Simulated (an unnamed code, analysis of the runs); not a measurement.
# Scatterers in a linear Te chain, part 2 of 3

Which defect blocks the current most, and in which spin?

unnamed code; DFT PBE, plane waves, PAW; relaxation of a chain's period (the session's first sound run).

So far, conductance of the junction (G₀): step 5 (the open system, 13 atoms, spin none, defect F placed at …) 2.1e-5.

## 7. Relaxation of the scattering region, 12 atoms, spin collinear, defect one Te replaced by Ta

This step: DFT PBE, plane waves, PAW; relaxation of a junction in a chain, ends held (unnamed code).

System of this step: linear Te chain, one Te replaced by Ta. The cell holds 12 atoms: 11 Te and 1 Ta. Its edges and angles: a = 7.500 Å, b = 7.500 Å, c = 33.606 Å, α = 90.0°, β = 90.0°, γ = 90.0°. Regions: held atoms, 7 atoms (7 Te); free atoms, 5 atoms (4 Te and 1 Ta). Vacuum lies along a and b. The structure's axis is c.

5 atoms at the defect are free to relax, while 7 stay where the perfect chain has them, so that the ends still repeat as a lead.

input.yaml reads:

```yaml
crystal:
  lattice:
    - [7.5, 0.0, 0.0]
    - [0.0, 7.5, 0.0]
    - [0.0, 0.0, 33.6062853821]
  atoms:
    - { symbol: Te, position: [0.5, 0.5, 0.0] }
    - { symbol: Te, position: [0.5, 0.5, 0.081905029] }
    - { symbol: Te, position: [0.5, 0.5, 0.163810058] }
    - { symbol: Te, position: [0.5, 0.5, 0.245715087] }
    - { symbol: Te, position: [0.5, 0.5, 0.327620116] }
    - { symbol: Te, position: [0.5, 0.5, 0.409525145] }
    - { symbol: Ta, position: [0.5, 0.5, 0.5], spin: 2.0 }
    - { symbol: Te, position: [0.5, 0.5, 0.590474855] }
    - { symbol: Te, position: [0.5, 0.5, 0.672379884] }
    - { symbol: Te, position: [0.5, 0.5, 0.754284913] }
    - { symbol: Te, position: [0.5, 0.5, 0.836189942] }
    - { symbol: Te, position: [0.5, 0.5, 0.918094971] }
magnetization:
  spin_polarized: true
kpoints:
  mp_grid: { grid: [1, 1, 2] }
scf:
  occupations: { method: fermi_dirac, width: 0.05 }
hamiltonian:
  xc: pbe
relax:
  constraints: [{ sites: [0, 1, 2, 3, 9, 10, 11] }]
  f_tol: 0.03
  max_steps: 40
```

Started as:

```console
$ dft run input.yaml --threads 4 --pin off --max-ram 8192MiB --backend cpu --events-out ev --progress --plain --runs-dir out
```

Wall time 2 min (4 threads of Arm Neoverse V2, shared host); peak memory 3.7 GiB.

The steps of the relaxation:

```csv
step,energy less that of the first step (eV),largest force component (eV/Å)
1,0.0000,2.4650
2,-0.8132,1.8244
3,-1.3312,0.5603
4,-1.3174,0.5960
5,-1.3682,0.1289
6,-1.3697,0.0117
7,-1.3697,0.0117
```

Relaxation step 4 was tried and not accepted.

Forces are held to the 16 operations that the run works with; a distortion that breaks them can't arise in this run.

The atoms that moved most (Å):

```csv
atom,dx,dy,dz,length
Te6,0.000,0.000,0.438,0.438
Te8,0.000,0.000,-0.438,0.438
Te5,0.000,0.000,-0.029,0.029
Te9,0.000,0.000,0.029,0.029
```

This step gave:

```
energy at zero smearing : -86700.4652 eV
total moment            : 2.702 μB
absolute moment         : 3.652 μB
```

Site moment by atom:

```csv
atom,site moment (μB)
Te1,0.06
Te2,0.00
Te3,-0.05
Te4,0.04
Te5,0.12
Te6,-0.04
Ta7,1.12
Te8,-0.04
Te9,0.12
Te10,0.04
Te11,-0.05
Te12,0.00
```

The largest force component on a free atom ends at 0.012 eV/Å, under the limit of 0.03. Ta ends nearest to Te at 2.60 Å and Te at 2.60 Å; its sphere holds +1.12 μB.

## 8. Transmission between the leads, 12 atoms, spin collinear, defect one Te replaced by Ta

This step: DFT PBE, plane waves, PAW; transmission of a junction in a chain (unnamed code).

The transmission is computed for this geometry, now with spin, unlike the transmission run before, since moments are present or seeded here.

input.yaml reads:

```yaml
crystal:
  lattice:
    - [7.5, 0.0, 0.0]
    - [0.0, 7.5, 0.0]
    - [0.0, 0.0, 33.6062853821]
  atoms:
    - { symbol: Te, position: [0.5, 0.5, 0.0] }
    - { symbol: Te, position: [0.5, 0.5, 0.081905029] }
    - { symbol: Te, position: [0.5, 0.5, 0.163810058] }
    - { symbol: Te, position: [0.5, 0.5, 0.245715087] }
    - { symbol: Te, position: [0.5, 0.5, 0.3267561924], spin: 0.12 }
    - { symbol: Te, position: [0.5, 0.5, 0.4225548591] }
    - { symbol: Ta, position: [0.5, 0.5, 0.5], spin: 1.12 }
    - { symbol: Te, position: [0.5, 0.5, 0.5774451409] }
    - { symbol: Te, position: [0.5, 0.5, 0.6732438076], spin: 0.12 }
    - { symbol: Te, position: [0.5, 0.5, 0.754284913] }
    - { symbol: Te, position: [0.5, 0.5, 0.836189942] }
    - { symbol: Te, position: [0.5, 0.5, 0.918094971] }
magnetization:
  spin_polarized: true
kpoints:
  mp_grid: { grid: [1, 1, 4] }
scf:
  occupations: { method: fermi_dirac, width: 0.05 }
hamiltonian:
  xc: pbe
output:
  transmission:
    e_range: [-2, 2]
    de: 0.035
    kmesh: [1, 1]
    reduced_basis: true
    leads: [[11, 0]]
  dos: { projected: true, e_range: [-4, 3] }
  write_potential: true
  write_density: true
  volumetric_format: npy
```

The job ended after 5.8 min (4 threads; peak memory 4.9 GiB; 22 min of CPU time).

Numbers from this step:

```
energy at zero smearing                                       : -86700.5016 eV
total moment                                                  : 2.778 μB
absolute moment                                               : 3.775 μB
transmission at the energy nearest the Fermi level, spin up   : 0.7157
transmission at the energy nearest the Fermi level, spin down : 0.6500
channels at the energy nearest the Fermi level, spin up       : 3
channels at the energy nearest the Fermi level, spin down     : 3
step of the lead's Hamiltonian                                : 76.3 meV
conductance of the junction                                   : 0.6816 G₀
```

The transmission by energy, zero at the Fermi level:

```csv
energy (eV),spin up,spin down
-2.00,0.868,0.938
-1.90,0.883,0.942
-1.79,0.909,0.951
-1.69,0.982,0.968
-1.58,1.44,1.00
-1.51,2.86,1.05
-1.48,2.76,1.10
-1.37,1.60,1.69
-1.23,1.35,2.52
-1.12,1.34,1.82
-1.02,1.43,1.69
-0.92,1.69,1.85
-0.81,2.29,2.38
-0.70,2.99,2.85
-0.60,2.27,1.89
-0.49,1.79,1.24
-0.39,1.44,0.968
-0.28,1.20,0.823
-0.18,0.997,0.733
-0.07,0.819,0.674
-0.01,0.716,0.650
0.07,0.627,0.637
0.17,0.521,0.629
0.28,0.442,0.601
0.38,0.382,0.505
0.48,0.334,0.380
0.59,0.291,0.296
0.69,0.234,0.255
0.80,0.215,0.237
0.91,0.198,0.262
1.01,0.183,0.0909
1.11,0.171,0.139
1.22,0.160,0.139
1.36,0.149,0.132
1.47,0.141,0.127
1.57,0.135,0.121
1.68,0.130,0.117
1.78,0.126,0.112
1.89,0.122,0.109
1.99,0.119,0.106
```

Open channels of the lead against energy, zero at the Fermi level:

```csv
energy (eV),spin up,spin down
-2.000,3,3
-1.790,3,3
-1.615,3,3
-1.405,3,3
-1.195,3,3
-0.985,3,3
-0.810,3,3
-0.600,3,3
-0.390,3,3
-0.215,3,3
-0.005,3,3
0.205,3,3
0.415,3,3
0.590,3,3
0.800,1,3
1.010,1,1
1.185,1,1
1.395,1,1
1.605,1,1
1.815,1,1
```

Projected DOS an atom over height of the atomic layer and energy from the Fermi level. Layers: Te Te Te Te Te Te Ta Te Te Te Te Te (hydrogen named only where alone); broadened by a Gaussian of 0.15 eV, since few k-points sample the long cell.

Ten even steps from '0' (0.00 states/eV) to '9' (3.12 states/eV), each cell a mean:
```
000000500000
000000500000
111000600011
655331413355
335551815553
322451315422
420351715302
132135653123
143249794234
222238483222
515156465151
324247874242
262455555426
642641114624
646831013864
569821012896
223201010232
000001010000
000001010000
100011011000
000000000000
000000000000
```
Columns: height of the atomic layer (Å) from 0 to 30.9 (not evenly spaced); rows upwards: energy from the Fermi level (eV) from -3.98 to 1.47.

Site moment by atom:

```csv
atom,site moment (μB)
Te1,0.07
Te2,0.00
Te3,-0.05
Te4,0.05
Te5,0.13
Te6,-0.04
Ta7,1.12
Te8,-0.04
Te9,0.13
Te10,0.05
Te11,-0.05
Te12,0.00
```

The conductance is 0.682 G₀, with 3 spin-up and 3 spin-down channels open in the lead. The lead's Hamiltonian steps by 76.3 meV, which the program calls too much for a lead. The largest term of the program's error estimate is 16 %.

## 9. Landauer integrals, 12 atoms

This step: Landauer integrals over the computed T(E), interpolated linearly between its energies (analysis of the runs above).

This step gave:

```yaml
conductance_at_300_k_interpolated_from_t_e: 0.6818 G₀
thermopower_at_300_k: 8.688 μV/K
lorenz_number_over_l0: 1.009
spin_polarisation_of_the_transmission: 4.436 %
```

T(E) held rigid; rough near sharp steps of T(E). The conductance at 300 K by shift of the leads' level:

```csv
shift of the leads' level (eV),conductance at 300 K (G₀)
-1.65,1.05
-1.55,1.51
-1.45,1.76
-1.40,1.71
-1.30,2.00
-1.20,1.81
-1.10,1.58
-1.05,1.57
-0.95,1.70
-0.85,2.10
-0.75,2.66
-0.65,2.41
-0.60,2.08
-0.50,1.57
-0.40,1.24
-0.30,1.04
-0.20,0.894
-0.15,0.831
-0.05,0.725
0.05,0.645
0.15,0.586
0.20,0.560
0.30,0.503
0.40,0.426
0.50,0.349
0.60,0.290
0.65,0.266
0.75,0.235
0.85,0.226
0.95,0.204
1.05,0.153
1.10,0.154
1.20,0.151
1.30,0.144
1.40,0.138
1.45,0.135
1.55,0.129
1.65,0.125
```

T(E) held rigid; rough near sharp steps of T(E). Table of thermopower at 300 K by shift of the leads' level:

```csv
shift of the leads' level (eV),thermopower at 300 K (μV/K)
-1.6,-27.0
-1.4,-2.90
-1.2,13.0
-1.0,-5.92
-0.8,-17.0
-0.6,20.9
-0.4,14.8
-0.2,10.8
0.0,8.69
0.2,6.80
0.4,13.8
0.6,12.8
0.8,3.26
1.0,22.5
1.2,2.60
1.4,3.30
1.6,2.82
```

The two levels move by half the bias each and T(E) is held rigid. The current from the zero-bias T(E) by bias:

```csv
bias (V),current from the zero-bias T(E) (μA)
0.000,0
0.100,5.29
0.200,10.6
0.300,16.1
0.400,21.6
0.500,27.3
0.600,33.2
0.700,39.3
0.800,45.6
0.900,52.3
1.000,59.4
1.100,67.2
1.200,75.9
1.300,85.6
1.400,96.5
1.500,108
1.600,119
1.700,128
1.800,137
1.900,145
2.000,152
```

The thermopower is 8.69 μV/K. The Lorenz ratio is 1.01, where the Wiedemann-Franz law gives 1. Moving the level by up to 0.1 eV either way gives 7.0 to 10 μV/K.

## 10. Relaxation of the scattering region, 12 atoms, spin none, defect one Te replaced by Sr

This step: DFT PBE, plane waves, PAW; relaxation of a junction in a chain, ends held (unnamed code).

System of this step: linear Te chain, one Te replaced by Sr. The cell holds 12 atoms: 11 Te and 1 Sr. Its edges and angles: a = 7.500 Å, b = 7.500 Å, c = 34.056 Å, α = 90.0°, β = 90.0°, γ = 90.0°. Regions: held atoms, 7 atoms (7 Te); free atoms, 5 atoms (4 Te and 1 Sr). Vacuum lies along a and b. The structure's axis is c.

input.yaml reads:

```yaml
crystal:
  lattice:
    - [7.5, 0.0, 0.0]
    - [0.0, 7.5, 0.0]
    - [0.0, 0.0, 34.0562853821]
  atoms:
    - { symbol: Te, position: [0.5, 0.5, 0.0] }
    - { symbol: Te, position: [0.5, 0.5, 0.080822784] }
    - { symbol: Te, position: [0.5, 0.5, 0.161645567] }
    - { symbol: Te, position: [0.5, 0.5, 0.242468351] }
    - { symbol: Te, position: [0.5, 0.5, 0.323291134] }
    - { symbol: Te, position: [0.5, 0.5, 0.404113918] }
    - { symbol: Sr, position: [0.5, 0.5, 0.5] }
    - { symbol: Te, position: [0.5, 0.5, 0.595886082] }
    - { symbol: Te, position: [0.5, 0.5, 0.676708866] }
    - { symbol: Te, position: [0.5, 0.5, 0.757531649] }
    - { symbol: Te, position: [0.5, 0.5, 0.838354433] }
    - { symbol: Te, position: [0.5, 0.5, 0.919177216] }
kpoints:
  mp_grid: { grid: [1, 1, 2] }
scf:
  occupations: { method: fermi_dirac, width: 0.05 }
hamiltonian:
  xc: pbe
relax:
  constraints: [{ sites: [0, 1, 2, 3, 9, 10, 11] }]
  f_tol: 0.03
  max_steps: 40
```

Wall time 20 s (4 threads); peak memory 2.4 GiB; 76 s of CPU time.

The steps of the relaxation:

```csv
step,energy less that of the first step (eV),largest force component (eV/Å)
1,0.0000,1.2559
2,-0.2248,0.1309
3,-0.2279,0.0207
4,-0.2279,0.0207
```

Forces are held to the 16 operations that the run works with; a distortion that breaks them can't arise in this run.

The atoms that moved most (Å):

```csv
atom,dx,dy,dz,length
Te6,0.000,0.000,0.193,0.193
Te8,0.000,0.000,-0.193,0.193
Te5,0.000,0.000,0.064,0.064
Te9,0.000,0.000,-0.064,0.064
```

Final coordinates:

```cif
data_structure
_symmetry_space_group_name_H-M 'P 1'
_symmetry_Int_Tables_number 1
_cell_length_a 7.5000
_cell_length_b 7.5000
_cell_length_c 34.0563
_cell_angle_alpha 90.000
_cell_angle_beta 90.000
_cell_angle_gamma 90.000
_cell_volume 1915.67
loop_
_atom_site_label
_atom_site_type_symbol
_atom_site_fract_x
_atom_site_fract_y
_atom_site_fract_z
_atom_site_occupancy
Te1 Te 0.50000 0.50000 0.00000 1
Te2 Te 0.50000 0.50000 0.08082 1
Te3 Te 0.50000 0.50000 0.16165 1
Te4 Te 0.50000 0.50000 0.24247 1
Te5 Te 0.50000 0.50000 0.32517 1
Te6 Te 0.50000 0.50000 0.40978 1
Sr7 Sr 0.50000 0.50000 0.50000 1
Te8 Te 0.50000 0.50000 0.59022 1
Te9 Te 0.50000 0.50000 0.67483 1
Te10 Te 0.50000 0.50000 0.75753 1
Te11 Te 0.50000 0.50000 0.83835 1
Te12 Te 0.50000 0.50000 0.91918 1
```

This step gave:

```yaml
energy_at_zero_smearing: -80317.2797 eV
```

The largest force component on a free atom ends at 0.021 eV/Å, under the limit of 0.03. Sr ends nearest to Te at 3.07 Å and Te at 3.07 Å.

## 11. The open system, 12 atoms, spin none, defect one Te replaced by Sr

This step: DFT PBE, plane waves, PAW; transmission of a junction in a chain (unnamed code).

The transmission is computed for this geometry, without spin, unlike the transmission run before.

input.yaml reads:

```yaml
crystal:
  lattice:
    - [7.5, 0.0, 0.0]
    - [0.0, 7.5, 0.0]
    - [0.0, 0.0, 34.0562853821]
  atoms:
    - { symbol: Te, position: [0.5, 0.5, 0.0] }
    - { symbol: Te, position: [0.5, 0.5, 0.080822784] }
    - { symbol: Te, position: [0.5, 0.5, 0.161645567] }
    - { symbol: Te, position: [0.5, 0.5, 0.242468351] }
    - { symbol: Te, position: [0.5, 0.5, 0.3251682435] }
    - { symbol: Te, position: [0.5, 0.5, 0.4097819297] }
    - { symbol: Sr, position: [0.5, 0.5, 0.5] }
    - { symbol: Te, position: [0.5, 0.5, 0.5902180703] }
    - { symbol: Te, position: [0.5, 0.5, 0.6748317565] }
    - { symbol: Te, position: [0.5, 0.5, 0.757531649] }
    - { symbol: Te, position: [0.5, 0.5, 0.838354433] }
    - { symbol: Te, position: [0.5, 0.5, 0.919177216] }
kpoints:
  mp_grid: { grid: [1, 1, 4] }
scf:
  occupations: { method: fermi_dirac, width: 0.05 }
hamiltonian:
  xc: pbe
output:
  transmission:
    e_range: [-2, 2]
    de: 0.035
    kmesh: [1, 1]
    reduced_basis: true
    leads: [[11, 0]]
  dos: { projected: true, e_range: [-4, 3] }
  write_potential: true
  write_density: true
  volumetric_format: npy
```

Wall time 48 s (4 threads); peak memory 3.2 GiB.

Numbers from this step:

* energy at zero smearing: -80317.2979 eV
* transmission at the energy nearest the Fermi level, one spin: 0.4790
* step of the lead's Hamiltonian: 61.1 meV
* conductance of the junction: 0.4770 G₀

Table of transmission, one spin by energy, zero at the Fermi level:

energy (eV), transmission, one spin and a bar:
```
   -2.000      0.221 #######
   -1.895      0.224 #######
   -1.790      0.227 #######
   -1.685      0.233 #######
   -1.615      0.240 #######
   -1.510      0.256 ########
   -1.405      0.272 ########
   -1.300      0.288 #########
   -1.195      0.307 #########
   -1.090      0.333 ##########
   -0.985      0.366 ###########
   -0.915      0.389 ############
   -0.810      0.417 ############
   -0.705      0.434 #############
   -0.600      0.443 #############
   -0.495      0.449 #############
   -0.390      0.459 ##############
   -0.285      0.472 ##############
   -0.215      0.480 ##############
   -0.110      0.487 ###############
   -0.005      0.479 ##############
    0.100      0.458 ##############
    0.205      0.436 #############
    0.310      0.422 #############
    0.415      0.423 #############
    0.485      0.431 #############
    0.590      0.457 ##############
    0.695      0.501 ###############
    0.800      0.580 #################
    0.905      0.725 ######################
    1.010      0.955 #############################
    1.045      1.000 ##############################
    1.115      0.740 ######################
    1.185      0.228 #######
    1.290      0.005 
    1.395      0.013 
    1.500      0.043 #
    1.605      0.068 ##
    1.710      0.087 ##
    1.815      0.100 ###
    1.885      0.107 ###
```

Table of open channels of the lead, one spin by energy, zero at the Fermi level:

```csv
energy (eV),"open channels of the lead, one spin"
-2.00,3
-1.90,3
-1.79,3
-1.69,3
-1.58,3
-1.48,3
-1.37,3
-1.23,3
-1.12,3
-1.02,3
-0.92,3
-0.81,3
-0.70,3
-0.60,3
-0.49,3
-0.39,3
-0.28,3
-0.18,3
-0.07,3
-0.01,3
0.07,3
0.17,3
0.28,3
0.38,3
0.48,3
0.59,3
0.69,3
0.80,1
0.91,1
1.01,1
1.11,1
1.22,1
1.36,1
1.47,1
1.57,1
1.68,1
1.78,1
1.89,1
1.99,1
```

Projected DOS an atom over height of the atomic layer and energy from the Fermi level. Layers: Te Te Te Te Te Te Sr Te Te Te Te Te (hydrogen named only where alone); broadened by a Gaussian of 0.15 eV, since few k-points sample the long cell.

Ten even steps from '0' (0.00 states/eV) to '9' (2.69 states/eV), each cell a mean:
```
000000400000
101001710010
322111511122
765421312456
235651015653
322463036422
442366066324
154248084245
423318081332
332408080423
242429092424
636379097363
354395059345
743761016734
779941014997
789522022598
122001010022
000000000000
100011011000
110122022101
000000000000
000000000000
```
Columns: height of the atomic layer (Å) from 0 to 31.3 (not evenly spaced); rows upwards: energy from the Fermi level (eV) from -3.98 to 1.47.

The conductance is 0.477 G₀, with 3 channels a spin open in the lead. The lead's Hamiltonian steps by 61.1 meV, which the program calls too much for a lead.

## 12. Conductance and thermopower from T(E), 12 atoms

This step: Landauer integrals over the computed T(E), interpolated linearly between its energies (analysis of the runs above).

Numbers from this step:

* conductance at 300 K, interpolated from T(E): 0.4768 G₀
* thermopower at 300 K: 2.169 μV/K
* Lorenz number over L0: 0.9915

T(E) held rigid; rough near sharp steps of T(E). The conductance at 300 K by shift of the leads' level:

```csv
shift of the leads' level (eV),conductance at 300 K (G₀)
-1.65,0.237
-1.55,0.250
-1.40,0.273
-1.30,0.288
-1.20,0.306
-1.10,0.331
-0.95,0.377
-0.85,0.406
-0.75,0.427
-0.65,0.439
-0.50,0.449
-0.40,0.458
-0.30,0.470
-0.15,0.484
-0.05,0.483
0.05,0.468
0.15,0.447
0.30,0.425
0.40,0.424
0.50,0.436
0.65,0.482
0.75,0.542
0.85,0.648
0.95,0.819
1.10,0.759
1.20,0.227
1.30,0.0214
1.40,0.0164
1.55,0.0549
1.65,0.0759
```

T(E) held rigid; rough near sharp steps of T(E). Table of thermopower at 300 K by shift of the leads' level:

```csv
shift of the leads' level (eV),thermopower at 300 K (μV/K)
-1.65,-3.27
-1.55,-4.33
-1.45,-4.22
-1.40,-4.02
-1.30,-4.14
-1.20,-5.03
-1.10,-6.10
-1.05,-6.41
-0.95,-6.12
-0.85,-4.62
-0.75,-2.72
-0.65,-1.42
-0.60,-1.15
-0.50,-1.23
-0.40,-1.68
-0.30,-1.88
-0.20,-1.28
-0.15,-0.618
-0.05,1.23
0.05,2.92
0.15,3.36
0.20,2.96
0.30,1.26
0.40,-0.954
0.50,-3.20
0.60,-5.56
0.65,-6.93
0.75,-10.8
0.85,-15.6
0.95,-15.7
1.05,11.1
1.10,41.6
1.20,129
1.30,236
1.40,-83.6
1.45,-65.1
1.55,-31.7
1.65,-17.6
```

The two levels move by half the bias each and T(E) is held rigid. Current from the zero-bias T(E) against bias:

```csv
bias (V),current from the zero-bias T(E) (μA)
0.000,0
0.100,3.69
0.200,7.36
0.300,11.0
0.400,14.6
0.500,18.1
0.600,21.6
0.700,25.0
0.800,28.5
0.900,31.9
1.000,35.3
1.100,38.7
1.200,42.2
1.300,45.8
1.400,49.4
1.500,53.1
1.600,56.9
1.700,60.9
1.800,65.1
1.900,69.5
2.000,74.3
```

The thermopower is 2.17 μV/K. The Lorenz ratio is 0.99, where the Wiedemann-Franz law gives 1. Moving the level by up to 0.1 eV either way gives 0.25 to 3.3 μV/K.

(Part 2 of 3 ends here.)

[Logs are printed without paths, hosts, clocks, repeated set-up lines and the standing remarks that a program may print on its own settings, such as how far it seeks lower states.]

[Hosts, paths, dates, database ids (printed as entryN), source tags and the programs' standing remarks are cut or masked in the printed files.]
